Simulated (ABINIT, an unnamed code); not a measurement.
# TlI3 (Pm-3m): zone-centre phonons, part 3 of 3

Wanted: the vibrations of TlI3 (Pm-3m) at Γ, by two programs.

ABINIT 10.8.3; DFT LDA, scalar-relativistic, plane waves, HGH norm-conserving pseudopotentials.

So far. Step 2 (Relaxation): The volume changes by -4.9 % from the cell with which this run began. Step 4 (Zone-centre response): The acoustic modes at Γ come out as far as 0.1 cm⁻¹ from zero, where they should vanish, a small numerical error. The lowest optical mode is imaginary, 48i cm⁻¹, an instability at this level and on this k mesh. The relaxed cell has a = 5.783 Å (conventional setting).

The structure was built from a prototype and need not be the compound's stable phase.

### Step 5. Zone-centre analysis

anaddb reads the merged derivatives and imposes the acoustic sum rule.

The input, anaddb.abi:

```
ddb_filepath "gamma_DDB"
output_file "anaddb.abo"
outdata_prefix "anaddb"
asr 1
chneut 1
enunit 2
eivec 1
nph1l 1
qph1l 0.0 0.0 0.0 1.0
```

The input, mrgddb.in:

```
gamma_DDB
merged
2
dfpt_gammao_DDB
gso_DDB
```

Run with:

```sh
> mrgddb < mrgddb.in > mrgddb.log
> OMP_NUM_THREADS=1 anaddb anaddb.abi > anaddb.log
```

anaddb.abo, the main output file:

```text
-outvars_anaddb: echo values of input variables ----------------------

 Miscellaneous information :
      enunit         2
       eivec         1
         asr         1
 First list of wavevector (reduced coord.) :
       nph1l         1
       qph1l
                     0.00000000E+00  0.00000000E+00  0.00000000E+00    1.000E+00

================================================================================

 read the DDB information and perform some checks

  ==== Info on the Cryst% object ====
 Real(R)+Recip(G) space primitive vectors, cartesian coordinates (Bohr,Bohr^-1):
 R(1)= 10.9282167  0.0000000  0.0000000  G(1)=  0.0915062  0.0000000  0.0000000
 R(2)=  0.0000000 10.9282167  0.0000000  G(2)=  0.0000000  0.0915062  0.0000000
 R(3)=  0.0000000  0.0000000 10.9282167  G(3)=  0.0000000  0.0000000  0.0915062
 Unit cell volume ucvol=  1.3051123E+03 bohr^3
 Angles (23,13,12)=  9.00000000E+01  9.00000000E+01  9.00000000E+01 degrees
 Time-reversal symmetry is present
 Reduced atomic positions [iatom, xred, symbol]:
    1)    0.0000000  0.0000000  0.0000000  Tl
    2)    0.5000000  0.0000000  0.0000000   I
    3)    0.0000000  0.5000000  0.0000000   I
    4)    0.0000000  0.0000000  0.5000000   I

 DDB file with 3 blocks has been read.

================================================================================

 Treat the first list of vectors

  Phonon wavevector (reduced coordinates) :  0.00000  0.00000  0.00000
 Phonon energies in Hartree :
  -2.194797E-04 -2.194797E-04 -2.194797E-04 -1.311415E-04 -1.311415E-04
  -1.311415E-04  0.000000E+00  0.000000E+00  0.000000E+00  4.567489E-04
   4.567489E-04  4.567489E-04
 Phonon energies in meV     :
- -5.972348E+00 -5.972348E+00 -5.972348E+00 -3.568542E+00 -3.568542E+00
- -3.568542E+00  0.000000E+00  0.000000E+00  0.000000E+00  1.242877E+01
-  1.242877E+01  1.242877E+01
 Phonon frequencies in cm-1    :
- -4.817023E+01 -4.817023E+01 -4.817023E+01 -2.878223E+01 -2.878223E+01
- -2.878223E+01  0.000000E+00  0.000000E+00  0.000000E+00  1.002448E+02
-  1.002448E+02  1.002448E+02
 Phonon frequencies in Thz     :
- -1.444107E+00 -1.444107E+00 -1.444107E+00 -8.628696E-01 -8.628696E-01
- -8.628696E-01  0.000000E+00  0.000000E+00  0.000000E+00  3.005263E+00
-  3.005263E+00  3.005263E+00
 Phonon energies in Kelvin  :
- -6.930622E+01 -6.930622E+01 -6.930622E+01 -4.141121E+01 -4.141121E+01
- -4.141121E+01  0.000000E+00  0.000000E+00  0.000000E+00  1.442299E+02
-  1.442299E+02  1.442299E+02

 Eigendisplacements
 (will be given, for each mode : in cartesian coordinates
   for each atom the real part of the displacement vector,
   then the imaginary part of the displacement vector - absolute values smaller than 1.0d-7 are set to zero)
  Mode number    1   Energy   -2.194797E-04
 Attention : low frequency mode.
   (Could be unstable or acoustic mode)
-  1  0.00000000E+00  0.00000000E+00 -1.09456236E-03
-     0.00000000E+00  0.00000000E+00  0.00000000E+00
-  2  0.00000000E+00  0.00000000E+00  1.06324936E-03
-     0.00000000E+00  0.00000000E+00  0.00000000E+00
-  3  0.00000000E+00  0.00000000E+00  1.06324936E-03
-     0.00000000E+00  0.00000000E+00  0.00000000E+00
-  4  0.00000000E+00  0.00000000E+00 -3.63674389E-04
-     0.00000000E+00  0.00000000E+00  0.00000000E+00
  Mode number    2   Energy   -2.194797E-04
 Attention : low frequency mode.
   (Could be unstable or acoustic mode)
-  1  0.00000000E+00 -1.09456236E-03  0.00000000E+00
-     0.00000000E+00  0.00000000E+00  0.00000000E+00
-  2  0.00000000E+00  1.06324936E-03  0.00000000E+00
-     0.00000000E+00  0.00000000E+00  0.00000000E+00
-  3  0.00000000E+00 -3.63674389E-04  0.00000000E+00
-     0.00000000E+00  0.00000000E+00  0.00000000E+00
-  4  0.00000000E+00  1.06324936E-03  0.00000000E+00
-     0.00000000E+00  0.00000000E+00  0.00000000E+00
  Mode number    3   Energy   -2.194797E-04
 Attention : low frequency mode.
   (Could be unstable or acoustic mode)
-  1  1.09456236E-03  0.00000000E+00  0.00000000E+00
-     0.00000000E+00  0.00000000E+00  0.00000000E+00
-  2  3.63674389E-04  0.00000000E+00  0.00000000E+00
-     0.00000000E+00  0.00000000E+00  0.00000000E+00
-  3 -1.06324936E-03  0.00000000E+00  0.00000000E+00
-     0.00000000E+00  0.00000000E+00  0.00000000E+00
-  4 -1.06324936E-03  0.00000000E+00  0.00000000E+00
-     0.00000000E+00  0.00000000E+00  0.00000000E+00
  Mode number    4   Energy   -1.311415E-04
 Attention : low frequency mode.
   (Could be unstable or acoustic mode)
-  1  0.00000000E+00  0.00000000E+00  0.00000000E+00
-     0.00000000E+00  0.00000000E+00  0.00000000E+00
-  2  0.00000000E+00  0.00000000E+00  1.47016639E-03
-     0.00000000E+00  0.00000000E+00  0.00000000E+00
-  3  0.00000000E+00  0.00000000E+00 -1.47016639E-03
-     0.00000000E+00  0.00000000E+00  0.00000000E+00
-  4  0.00000000E+00  0.00000000E+00  0.00000000E+00
-     0.00000000E+00  0.00000000E+00  0.00000000E+00
  Mode number    5   Energy   -1.311415E-04
 Attention : low frequency mode.
   (Could be unstable or acoustic mode)
-  1  0.00000000E+00  0.00000000E+00  0.00000000E+00
-     0.00000000E+00  0.00000000E+00  0.00000000E+00
-  2  0.00000000E+00  1.47016639E-03  0.00000000E+00
-     0.00000000E+00  0.00000000E+00  0.00000000E+00
-  3  0.00000000E+00  0.00000000E+00  0.00000000E+00
-     0.00000000E+00  0.00000000E+00  0.00000000E+00
-  4  0.00000000E+00 -1.47016639E-03  0.00000000E+00
-     0.00000000E+00  0.00000000E+00  0.00000000E+00
  Mode number    6   Energy   -1.311415E-04
 Attention : low frequency mode.
   (Could be unstable or acoustic mode)
-  1  0.00000000E+00  0.00000000E+00  0.00000000E+00
-     0.00000000E+00  0.00000000E+00  0.00000000E+00
-  2  0.00000000E+00  0.00000000E+00  0.00000000E+00
-     0.00000000E+00  0.00000000E+00  0.00000000E+00
-  3 -1.47016639E-03  0.00000000E+00  0.00000000E+00
-     0.00000000E+00  0.00000000E+00  0.00000000E+00
-  4  1.47016639E-03  0.00000000E+00  0.00000000E+00
-     0.00000000E+00  0.00000000E+00  0.00000000E+00
  Mode number    7   Energy    0.000000E+00
 Attention : low frequency mode.
   (Could be unstable or acoustic mode)
-  1  0.00000000E+00  0.00000000E+00 -9.68291520E-04
-     0.00000000E+00  0.00000000E+00  0.00000000E+00
-  2  0.00000000E+00  0.00000000E+00 -9.68291460E-04
-     0.00000000E+00  0.00000000E+00  0.00000000E+00
-  3  0.00000000E+00  0.00000000E+00 -9.68291460E-04
-     0.00000000E+00  0.00000000E+00  0.00000000E+00
-  4  0.00000000E+00  0.00000000E+00 -9.68291564E-04
-     0.00000000E+00  0.00000000E+00  0.00000000E+00
  Mode number    8   Energy    0.000000E+00
 Attention : low frequency mode.
   (Could be unstable or acoustic mode)
-  1  0.00000000E+00  9.68291520E-04  0.00000000E+00
-     0.00000000E+00  0.00000000E+00  0.00000000E+00
-  2  0.00000000E+00  9.68291460E-04  0.00000000E+00
-     0.00000000E+00  0.00000000E+00  0.00000000E+00
-  3  0.00000000E+00  9.68291564E-04  0.00000000E+00
-     0.00000000E+00  0.00000000E+00  0.00000000E+00
-  4  0.00000000E+00  9.68291460E-04  0.00000000E+00
-     0.00000000E+00  0.00000000E+00  0.00000000E+00
  Mode number    9   Energy    0.000000E+00
 Attention : low frequency mode.
   (Could be unstable or acoustic mode)
-  1  9.68291520E-04  0.00000000E+00  0.00000000E+00
-     0.00000000E+00  0.00000000E+00  0.00000000E+00
-  2  9.68291564E-04  0.00000000E+00  0.00000000E+00
-     0.00000000E+00  0.00000000E+00  0.00000000E+00
-  3  9.68291460E-04  0.00000000E+00  0.00000000E+00
-     0.00000000E+00  0.00000000E+00  0.00000000E+00
-  4  9.68291460E-04  0.00000000E+00  0.00000000E+00
-     0.00000000E+00  0.00000000E+00  0.00000000E+00
  Mode number   10   Energy    4.567489E-04
-  1  0.00000000E+00  0.00000000E+00  7.40553037E-04
-     0.00000000E+00  0.00000000E+00  0.00000000E+00
-  2  0.00000000E+00  0.00000000E+00  3.05453236E-04
-     0.00000000E+00  0.00000000E+00  0.00000000E+00
-  3  0.00000000E+00  0.00000000E+00  3.05453236E-04
-     0.00000000E+00  0.00000000E+00  0.00000000E+00
-  4  0.00000000E+00  0.00000000E+00 -1.80358832E-03
-     0.00000000E+00  0.00000000E+00  0.00000000E+00
  Mode number   11   Energy    4.567489E-04
-  1  0.00000000E+00  7.40553037E-04  0.00000000E+00
-     0.00000000E+00  0.00000000E+00  0.00000000E+00
-  2  0.00000000E+00  3.05453236E-04  0.00000000E+00
-     0.00000000E+00  0.00000000E+00  0.00000000E+00
-  3  0.00000000E+00 -1.80358832E-03  0.00000000E+00
-     0.00000000E+00  0.00000000E+00  0.00000000E+00
-  4  0.00000000E+00  3.05453236E-04  0.00000000E+00
-     0.00000000E+00  0.00000000E+00  0.00000000E+00
  Mode number   12   Energy    4.567489E-04
-  1  7.40553037E-04  0.00000000E+00  0.00000000E+00
-     0.00000000E+00  0.00000000E+00  0.00000000E+00
-  2 -1.80358832E-03  0.00000000E+00  0.00000000E+00
-     0.00000000E+00  0.00000000E+00  0.00000000E+00
-  3  3.05453236E-04  0.00000000E+00  0.00000000E+00
-     0.00000000E+00  0.00000000E+00  0.00000000E+00
-  4  3.05453236E-04  0.00000000E+00  0.00000000E+00
-     0.00000000E+00  0.00000000E+00  0.00000000E+00

 Analysis of degeneracies and characters (maximum tolerance=1.00E-06 a.u.)
 For each vibration mode, or group of modes if degenerate,
 the characters are given for each symmetry operation (see the list in the log file).
 Symmetry characters of vibration mode #   1
       degenerate with vibration modes #   2 to    3
  3.0 -3.0 -1.0  1.0 -1.0  1.0 -1.0  1.0  1.0 -1.0 -1.0  1.0  1.0 -1.0 -1.0  1.0
 -0.0  0.0 -0.0  0.0  0.0 -0.0  0.0 -0.0  1.0 -1.0 -1.0  1.0 -1.0  1.0  1.0 -1.0
 -0.0  0.0  0.0 -0.0  0.0 -0.0 -0.0  0.0  1.0 -1.0  1.0 -1.0 -1.0  1.0 -1.0  1.0
 Symmetry characters of vibration mode #   4
       degenerate with vibration modes #   5 to    6
  3.0 -3.0 -1.0  1.0 -1.0  1.0 -1.0  1.0 -1.0  1.0  1.0 -1.0 -1.0  1.0  1.0 -1.0
 -0.0  0.0  0.0 -0.0  0.0 -0.0 -0.0  0.0 -1.0  1.0  1.0 -1.0  1.0 -1.0 -1.0  1.0
 -0.0  0.0  0.0 -0.0 -0.0  0.0  0.0 -0.0 -1.0  1.0 -1.0  1.0  1.0 -1.0  1.0 -1.0
 Symmetry characters of vibration mode #   7
       degenerate with vibration modes #   8 to    9
  3.0 -3.0 -1.0  1.0 -1.0  1.0 -1.0  1.0  1.0 -1.0 -1.0  1.0  1.0 -1.0 -1.0  1.0
  0.0 -0.0 -0.0  0.0  0.0 -0.0 -0.0  0.0  1.0 -1.0 -1.0  1.0 -1.0  1.0  1.0 -1.0
  0.0 -0.0  0.0 -0.0 -0.0  0.0 -0.0  0.0  1.0 -1.0  1.0 -1.0 -1.0  1.0 -1.0  1.0
 Symmetry characters of vibration mode #  10
       degenerate with vibration modes #  11 to   12
  3.0 -3.0 -1.0  1.0 -1.0  1.0 -1.0  1.0  1.0 -1.0 -1.0  1.0  1.0 -1.0 -1.0  1.0
 -0.0  0.0 -0.0  0.0  0.0 -0.0  0.0 -0.0  1.0 -1.0 -1.0  1.0 -1.0  1.0  1.0 -1.0
 -0.0  0.0  0.0 -0.0  0.0 -0.0 -0.0  0.0  1.0 -1.0  1.0 -1.0 -1.0  1.0 -1.0  1.0
-
```

No LO-TO term; unit eigenvectors of the mass-weighted matrix, from anaddb's displacements. The modes at Γ (shares of kinetic energy by element, %) (negative means imaginary):

| mode | frequency (cm⁻¹) | symmetry | Tl % | I % |
| --- | --- | --- | --- | --- |
| 1 | -48.2 | T1u | 45 | 55 |
| 2 | -48.2 | T1u | 45 | 55 |
| 3 | -48.2 | T1u | 45 | 55 |
| 4 | -28.8 | T2u | 0 | 100 |
| 5 | -28.8 | T2u | 0 | 100 |
| 6 | -28.8 | T2u | 0 | 100 |
| 7 | 0.0 | acoustic | 35 | 65 |
| 8 | 0.0 | acoustic | 35 | 65 |
| 9 | 0.0 | acoustic | 35 | 65 |
| 10 | 100.2 | T1u | 20 | 80 |
| 11 | 100.2 | T1u | 20 | 80 |
| 12 | 100.2 | T1u | 20 | 80 |

Displacements in mode 1 (-48.2 cm⁻¹), the largest set to 1:
```
Tl1  0.00  0.00 -1.00
I2   0.00  0.00  0.97
I3   0.00  0.00  0.97
I4   0.00  0.00 -0.33
```

Displacements in mode 4 (-28.8 cm⁻¹), the largest set to 1:
```
Tl1  0.00  0.00  0.00
I2   0.00  0.00  1.00
I3   0.00  0.00 -1.00
I4   0.00  0.00  0.00
```

The rule moves no optical mode by more than 0.1 cm⁻¹.

### Step 6. The same in the unnamed code

The same cell goes through another code, with its own cutoff. The potentials differ.

This step: DFT LDA, scalar-relativistic, plane waves, PseudoDojo norm-conserving pseudopotentials (unnamed code).

The input, input.yaml:

```yaml
crystal:
  lattice:
    - [5.7829632493, 0.0, 0.0]
    - [0.0, 5.7829632493, 0.0]
    - [0.0, 0.0, 5.7829632493]
  atoms:
    - { symbol: Tl, position: [0.0, 0.0, 0.0] }
    - { symbol: I, position: [0.5, 0.0, 0.0] }
    - { symbol: I, position: [0.0, 0.5, 0.0] }
    - { symbol: I, position: [0.0, 0.0, 0.5] }
kpoints:
  mp_grid: { grid: [6, 6, 6] }
hamiltonian:
  xc: lda
  pseudopotentials: { kind: nc, accuracy: standard }
scf:
  occupations: { method: methfessel_paxton, width: 0.27211 }
output:
  eigenvalues: true
phonons:
  method: dfpt
```

Run with:

```sh
> dft run input.yaml --threads 4 --pin off --max-ram 8192MiB --backend cpu --events-out ev --progress --plain --runs-dir out
```

The program printed:

```text
zone centre: on kpoints.mp_grid the ground state, and the responses unless they are solved on pairs of k-points, stand on 64 of the mesh's 216 k-points, reduced under 8 symmetry operations, with k and −k counted as one. Each operation leaves every solved displacement unchanged or reverses it
Engine: dft, aarch64-unknown-linux-gnu
Pseudopotentials: kind: nc
Pseudopotential: Tl, nc, valence charge 13, recommended cutoff 843.552974 eV (normal), Tl.nc.paw (PseudoDojo's, or run here from an input of PseudoDojo's; its table is named by hamiltonian.pseudopotentials.accuracy)
Pseudopotential: I, nc, valence charge 7, recommended cutoff 952.398519 eV (normal), I.nc.paw (PseudoDojo's, or run here from an input of PseudoDojo's; its table is named by hamiltonian.pseudopotentials.accuracy)
Functional definition: SPW92
  exchange = slater_x
  correlation = pw_c
Crystal: 4 atoms, lattice volume = 193.398 Å³
Basis set: ecut = 952.398519 eV, 12965 PW (Γ), exchange–correlation on 120×120×120 points (8 copies of the dense FFT grid, shifted against one another)
Bands: 21, of which v1, the nominal top of the filled ones, is band 17 counted from 1 (16 counted from 0)
Symmetry: 48 space group operations
k-points: 64 of 216 (irreducible under 8 space group operations)
Non-local potential: Tl, projectors of the file, l = 0: 2, l = 1: 2, l = 2: 2
Non-local potential: I, projectors of the file, l = 0: 2, l = 1: 2, l = 2: 2, l = 3: 2
Initial density: superposition of atomic densities (chi_scale 0.1, normalization cell, long waves kept (reshape's long-wave potential 0.02 eV rms))
Initial wavefunctions: pseudopotential atomic-orbital guess
Functional: x = slater, c = lda
SCF iter   1: F=—  HF=-2713.935383 eV  |F-HF|=—  |Δ(HF+E_count)|=         —  Δρ=1.82e-2  dr2=1.24e0  ethr=3.10e-3  ⟨swp⟩=6.5  Hψ=6957  notcnv=0
preconditioner: auto → LDOS  [metal: Δε(μ)=0.024 eV  Ē_g=11.089 eV  σ=0.272 eV  W_gap=0.07  n_scr=26 (ndim 8)  ℏωp=15.6 eV  f_vac=0.179  D(μ)=4.92/eV (n_scr^D=26)  β→1.0]
SCF iter   2: F=—  HF=-2713.516089 eV  |F-HF|=—  |Δ(HF+E_count)|=   4.19e-1  S|Δr|=    0.00e0  Δρ=5.86e-3  dr2=3.73e-2  ethr=3.10e-3  ⟨swp⟩=2.5  Hψ=3041  notcnv=0
SCF iter   3: F=—  HF=-2713.501540 eV  |F-HF|=—  |Δ(HF+E_count)|=   1.45e-2  S|Δr|=    0.00e0  Δρ=1.64e-3  dr2=3.98e-3  ethr=1.10e-4  ⟨swp⟩=2.2  Hψ=2202  notcnv=0
SCF iter   4: F=—  HF=-2713.499827 eV  |F-HF|=—  |Δ(HF+E_count)|=   1.71e-3  S|Δr|=    0.00e0  Δρ=1.03e-4  dr2=1.19e-5  ethr=1.17e-5  ⟨swp⟩=2.2  Hψ=2159  notcnv=0
SCF iter   5: F=—  HF=-2713.499824 eV  |F-HF|=—  |Δ(HF+E_count)|=   2.63e-6  S|Δr|=    0.00e0  Δρ=1.59e-5  dr2=5.85e-7  ethr=3.49e-8  ⟨swp⟩=3.2  Hψ=3086  notcnv=0
SCF iter   6: F=—  HF=-2713.499773 eV  |F-HF|=—  |Δ(HF+E_count)|=   5.07e-5  S|Δr|=    0.00e0  Δρ=5.06e-6  dr2=5.65e-8  ethr=1.72e-9  ⟨swp⟩=2.7  Hψ=2407  notcnv=0
SCF iter   7: F=—  HF=-2713.499773 eV  |F-HF|=—  |Δ(HF+E_count)|=   2.11e-8  S|Δr|=    0.00e0  Δρ=8.17e-7  dr2=1.84e-9  ethr=1.66e-10  ⟨swp⟩=2.6  Hψ=2579  notcnv=0
SCF iter   8: F=—  HF=-2713.499773 eV  |F-HF|=—  |Δ(HF+E_count)|=  7.13e-10  S|Δr|=    0.00e0  Δρ=1.18e-7  dr2=2.58e-11  ethr=5.42e-12  ⟨swp⟩=2.4  Hψ=2405  notcnv=0
SCF iter   9: F=-2713.499773 eV  HF=-2713.499773 eV  |F-HF|=9.09e-13  |Δ(HF+E_count)|=  4.09e-12  S|Δr|=    0.00e0  Δρ=1.27e-8  dr2=4.12e-13  ethr=1.00e-12  ⟨swp⟩=9.6  Hψ=9767  notcnv=0
SCF 1 converged in 9 iterations: F = -2713.499773 eV  dr2 = 4.12e-13
DFPT response loops at Γ: preconditioner auto → none (partly filled bands, converged f_vac=0.188); β = 0.50; Broyden in place of MSR1
SCF converged after 9 iterations
Stability not checked: this state was not tested for a lower state beside it, because cold or Methfessel-Paxton smearing, or corrected tetrahedra, fill the levels in a way that the test cannot read (fill_not_monotonic; see scf.lower_state_search)
Free energy (F): -2713.499773 eV
Harris-Foulkes:  -2713.499773 eV  (|F-HF|=9.09e-13)
Internal energy: -2713.500813 eV  (E = F + TS)
E sigma→0 (E₀):  -2713.500033 eV
Entropy (-TS):   0.001039 eV (0.260 meV/atom)
Fermi energy:    1.641489 eV
--- Per-component energies (eV) ---
  E_band       = -162.729502
  E_kinetic    = 1116.160197
  E_local      = -2332.495298  (includes V_loc(G=0)·N_el)
  E_nonlocal   = -121.987966
  E_hartree    = 859.615117
  E_xc         = -840.104540
  E_vxc        = -543.636649  (∫ρ·V_xc dr)
  E_ewald      = -1394.688322
  E_smearing   = 0.001039  (= −TS)
  E_closure    = 0.000000  (closes the sum)
  Σ components = -2713.499773   (vs F -2713.499773, Δ=0.00e0)
--- Band table (eV; the first three rows and the last of 64) ---
  k-point 0: bands = [... 13 lower, 0.8802, 0.8802, 1.0291, 1.0291, 1.0291, 6.2191, 7.9979, 7.9979]
  k-point 1: bands = [... 13 lower, 0.8267, 0.8352, 0.9947, 0.9947, 1.1047, 6.4874, 8.0611, 8.2095]
  k-point 2: bands = [... 13 lower, 0.6672, 0.7489, 0.9769, 0.9769, 1.7717, 7.0193, 7.2972, 8.2110]
  k-point 63: bands = [... 13 lower, 1.1922, 1.7322, 1.7322, 1.7322, 4.7788, 4.7788, 4.7788, 4.8340]
--- Phonons (Γ-DFPT): 3 representative perturbations + reference, on 64 of 216 k-points (Σ response iterations 9) ---
  k mesh reduced under 8 symmetry operations, with k and −k counted as one. Each operation leaves every solved displacement unchanged or reverses it
  ASR residual: 1.813e-5 → 0.000e0 eV/Å²; symmetrization residual: 6.896e-6 eV/Å²
  ASR residual per site (eV/Å²): 1.30e-5 1.81e-5 1.81e-5 1.81e-5
  Γ frequencies (cm⁻¹): -46.92 -46.92 -46.92 -29.47 -29.47 -29.47 0.00 0.00 0.00 137.17 137.17 137.17
  non-analytic LO–TO correction: not included (Born effective charges unavailable; polar crystals: no LO–TO splitting at Γ)
```

Wall time 78 s (4 threads); peak memory 3.5 GiB; 5.1 min of CPU time.

This step gave:

```
sum-rule residual before enforcement             : 1.81e-5 eV/Å²
highest optical zone-centre mode (no LO-TO term) : 137.2 cm⁻¹
lowest optical zone-centre mode                  : -46.92 cm⁻¹
```

### Step 7. The two compared: ABINIT HGH and the unnamed code, PseudoDojo

Worked out from the results:

| Item | Value |
| --- | --- |
| root-mean-square difference | 21.38 cm⁻¹ |
| largest difference | 37 cm⁻¹ |

Optical modes, paired by symmetry label. Frequencies side by side, by row:

| q (reciprocal lattice) | mode | ABINIT HGH (cm⁻¹) | unnamed code, PseudoDojo (cm⁻¹) |
| --- | --- | --- | --- |
| 0 0 0 | 1 | -48.2 | -46.9 |
| 0 0 0 | 2 | -48.2 | -46.9 |
| 0 0 0 | 3 | -48.2 | -46.9 |
| 0 0 0 | 4 | -28.8 | -29.5 |
| 0 0 0 | 5 | -28.8 | -29.5 |
| 0 0 0 | 6 | -28.8 | -29.5 |
| 0 0 0 | 10 | 100.2 | 137.2 |
| 0 0 0 | 11 | 100.2 | 137.2 |
| 0 0 0 | 12 | 100.2 | 137.2 |

At the zone centre the largest difference (acoustic modes at Γ apart) is 37 % of the highest mode.

### Step 8. Outcome

```
space group after relaxation                                           : Pm-3m
volume per atom                                                        : 48.3 Å³
highest optical zone-centre mode (no LO-TO term)                       : 100.2 cm⁻¹
lowest optical zone-centre mode                                        : -48.2 cm⁻¹
imaginary optical modes at the zone centre (no q mesh in this session) : yes
largest difference from the unnamed code, PseudoDojo                             : 37 cm⁻¹
```

What this shows: At the LDA level the optical modes of TlI3 (Pm-3m) at the zone centre run from 48i to 100 cm⁻¹, so the structure is a saddle point, with 6 modes beyond 10i cm⁻¹ there. On other potentials, and in a cell that was not relaxed for them, the second run differs strongly on some modes. ABINIT HGH and the unnamed code, PseudoDojo differ by 21.4 cm⁻¹ in the root mean square and by 37.0 cm⁻¹ at most, 36.9 % of the highest mode compared (acoustic modes at Γ left out); the two use different potentials, and the cell was not relaxed for the second set. These are harmonic frequencies at zero temperature: anharmonic shifts and linewidths and thermal expansion are left out. Spin-orbit coupling is left out, which can matter for the heavy elements here. The HGH files keep few electrons and have no core correction, which is cheap but rough for Tl. In a metal the frequencies hang on the k mesh and the smearing, most of all near Kohn anomalies. The structure is a hypothetical one, built on a prototype.

[Host names and launcher messages were left out of these logs when they were recorded.]

[Logs are printed without paths, hosts, clocks, repeated set-up lines and the standing remarks that a program may print on its own settings, such as how far it seeks lower states.]

[Hosts, paths, dates, database ids (printed as entryN), source tags and the programs' standing remarks are cut or masked in the printed files.]
